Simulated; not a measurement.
# What other settings do to the phonons of CdAgCl3 (model cell, started as cubic perovskite with Cd in the octahedra), part 2 of 2

Which inputs matter for the phonons of CdAgCl3 (model cell, started as cubic perovskite with Cd in the octahedra), and which break the run?

DFT PBEsol, scalar-relativistic, plane waves, PAW.

So far, highest frequency on the path or at a solved wavevector (cm⁻¹): step 3 (phonons on a q mesh) 336.

The structure was built from a prototype and need not be the compound's stable phase.

**4. Test: a smaller cell**

The change under test: a smaller cell. A smaller cell should stiffen most modes. Against the base run the input also has its own field response in place of the typed tensors and a cap on SCF iterations.

File input.yaml:

```yaml
crystal:
  lattice:
    - [4.8055987193, 0.0, 0.0]
    - [0.0, 4.8055987193, 0.0]
    - [0.0, 0.0, 4.8055987193]
  atoms:
    - { symbol: Ag, position: [0.0, 0.0, 0.0] }
    - { symbol: Cd, position: [0.5, 0.5, 0.5] }
    - { symbol: Cl, position: [0.5, 0.5, 0.0] }
    - { symbol: Cl, position: [0.5, 0.0, 0.5] }
    - { symbol: Cl, position: [0.0, 0.5, 0.5] }
kpoints:
  mp_grid: { grid: [6, 6, 6] }
hamiltonian:
  xc: pbesol
scf:
  occupations: { method: fixed }
  max_iter: 90
output:
  eigenvalues: true
phonons:
  method: dfpt
  dielectric: true
  rigid_motions: translations
  qmesh: [2, 2, 2]
  temperatures: { t_max: 1000, t_step: 50 }
  qpath:
    path:
      - [[0.0, 0.0, 0.0], [0.0, 0.5, 0.0], [0.5, 0.5, 0.0], [0.0, 0.0, 0.0], [0.5, 0.5, 0.5], [0.0, 0.5, 0.0]]
      - [[0.5, 0.5, 0.5], [0.5, 0.5, 0.0]]
    npoints: 10
```

Command:

```console
$ dft run input.yaml --threads 8 --pin off --max-ram 14336MiB --backend cpu --events-out ev --progress --plain --runs-dir out
```

Numbers of over 12 decimals in the logs are rounded to 6 here.

Log:

```text
[...]
Crystal: 5 atoms, lattice volume = 110.979 Å³
Basis set: ecut = 420 eV, 2109 PW (Γ), exchange–correlation on 72×72×72 points (8 copies of the dense FFT grid, shifted against one another)
Bands: 36, of which v1, the nominal top of the filled ones, is band 30 counted from 1 (29 counted from 0)
Symmetry: 48 space group operations
k-points: 80 of 216 (irreducible under 2 space group operations, time reversal used)
[...]
SCF iter   1: F=—  HF=-18890.526919 eV  |F-HF|=—  |Δ(HF+E_count)|=         —  Δρ=5.44e-3  dr2=3.85e-2  ethr=1.77e-3  ⟨swp⟩=4.8  Hψ=9889  notcnv=0  defer=285
[...]
SCF iter   9: F=-18890.515859 eV  HF=-18890.515859 eV  |F-HF|=1.46e-11  |Δ(HF+E_count)|=  5.09e-10  Δρ=2.00e-7  dr2=3.73e-11  ethr=1.00e-12  ⟨swp⟩=12.3  Hψ=16992  notcnv=0
SCF 1 converged in 9 iterations: F = -18890.515859 eV  dr2 = 3.73e-11
[...]
Bands: 31, of which v1, the nominal top of the filled ones, is band 30 counted from 1 (29 counted from 0)
k-points: 10 of 216
[...]
Eigensolver: Dense (10 Hₖ)
SCF iter   1: F=—  HF=-18890.476689 eV  |F-HF|=—  |Δ(HF+E_count)|=         —  Δρ=3.17e-4  dr2=1.64e-5  ethr=1.00e-1
[...]
SCF iter   4: F=-18890.476714 eV  HF=-18890.476714 eV  |F-HF|=5.59e-9  |Δ(HF+E_count)|=   1.10e-8  Δρ=4.18e-6  dr2=1.92e-8  ethr=2.88e-10
SCF 1 converged in 4 iterations: F = -18890.476714 eV  dr2 = 1.92e-8
[...]
SCF converged after 9 iterations
Free energy (F): -18890.515859 eV
[...]
Internal energy: -18890.515859 eV  (E = F + TS)
E sigma→0 (E₀):  -18890.515859 eV
Fermi energy:    6.876969 eV
[...]
--- Band table (eV; the first three rows and the last of 80) ---
  k-point 0: bands = [... 26 lower, 4.9129, 5.1141, 5.1141, 5.1141, 7.4197, 8.9022, 14.4622, 14.4622, ... 2 higher]
  k-point 1: bands = [... 26 lower, 4.9500, 5.0379, 5.1503, 5.1503, 7.8302, 9.5507, 13.6208, 14.6345, ... 2 higher]
  k-point 2: bands = [... 26 lower, 4.8300, 5.1999, 5.3368, 5.3368, 8.7469, 11.0850, 12.2623, 14.0400, ... 2 higher]
  k-point 79: bands = [... 26 lower, 5.8473, 5.8473, 6.8770, 6.8770, 7.8532, 12.9736, 12.9736, 12.9736, ... 2 higher]
[...]
ASR residual: 8.349e-5 → 0.000e0 eV/Å²; symmetrization residual: 2.286e-5 eV/Å²
  ASR residual per site (eV/Å²): 8.35e-5 2.28e-5 7.07e-5 7.07e-5 7.07e-5
[...]
ε∞ (high-frequency dielectric tensor):
        4.359344     0.000000     0.000000
        0.000000     4.359344     0.000000
        0.000000     0.000000     4.359344
[...]
Born effective charges Z* (e; rows j = field, columns β = displacement):
    site 0:
         1.75411   -0.00000   -0.00000
         0.00000    1.75411    0.00000
        -0.00000    0.00000    1.75411
    site 1:
         2.40332   -0.00000   -0.00000
        -0.00000    2.40332    0.00000
        -0.00000    0.00000    2.40332
    site 2:
        -1.16138    0.00000   -0.00000
        -0.00000   -1.16138    0.00000
         0.00000    0.00000   -1.83467
    site 3:
        -1.16138    0.00000    0.00000
         0.00000   -1.83467    0.00000
        -0.00000    0.00000   -1.16138
    site 4:
        -1.83467   -0.00000    0.00000
        -0.00000   -1.16138    0.00000
        -0.00000    0.00000   -1.16138
  Z* charge neutrality: 1.016e-3 e pre-enforcement
[...]
optical modes at Γ without the LO–TO term, one row a degenerate level:
      ω (cm⁻¹)  modes    IR ((D/Å)²/amu)
       -115.33      3             0.0000
       -103.61      3             9.3090
         12.79      3             0.2734
        406.51      3             7.7866
  optical modes at Γ + LO–TO along q̂ = [1.0000, 0.0000, 0.0000]:
      ω (cm⁻¹)  modes    IR ((D/Å)²/amu)
       -115.33      3             0.0000
       -103.61      2             6.2060
        -31.94      1             0.5249
         12.79      2             0.1822
         60.04      1             2.2480
        406.51      2             5.1911
        421.45      1             3.0167
  optical modes at Γ + LO–TO along q̂ = [0.0000, 1.0000, 0.0000]:
      ω (cm⁻¹)  modes    IR ((D/Å)²/amu)
       -115.33      3             0.0000
       -103.61      2             6.2060
        -31.94      1             0.5249
         12.79      2             0.1822
         60.04      1             2.2480
        406.51      2             5.1911
        421.45      1             3.0167
  optical modes at Γ + LO–TO along q̂ = [0.0000, 0.0000, 1.0000]:
      ω (cm⁻¹)  modes    IR ((D/Å)²/amu)
       -115.33      3             0.0000
       -103.61      2             6.2060
        -31.94      1             0.5249
         12.79      2             0.1822
         60.04      1             2.2480
        406.51      2             5.1911
        421.45      1             3.0167
--- Phonons (arbitrary-q DFPT): 4 irreducible q on the 2×2×2 mesh ---
[...]
interpolated dispersion: 63 rows × 15 modes
[...]
```

Elapsed: 83 s, on 8 threads of Arm Neoverse V2, shared host; peak memory 1.6 GiB; 10 min of CPU time.

The run finished. A setting was moved off its sound value on purpose, so it serves as a test and not as the result.

The fault put into the input: a cell 5 % too short on each side.

**5. What came out**

```yaml
highest_optical_mode_at_the_zone_centre_no_lo_to_term_base: 293 cm⁻¹
lowest_optical_zone_centre_mode_base: -94.6 cm⁻¹
```

In words: With a smaller cell the modes on the same q mesh, paired by rank, move by up to 114.5 cm⁻¹, and the result is not to be trusted. The base run itself has imaginary modes: it ran to its end, but the structure is not a minimum. The starting cell was built on a prototype and not taken from a measurement, so the phase need not exist. These are harmonic frequencies at zero temperature: anharmonic shifts, linewidths and thermal expansion are left out.

[Logs are printed without paths, hosts, clocks, repeated set-up lines and the standing remarks that a program may print on its own settings, such as how far it seeks lower states.]

[Hosts, paths, dates, database ids (printed as entryN), source tags and the programs' standing remarks are cut or masked in the printed files.]
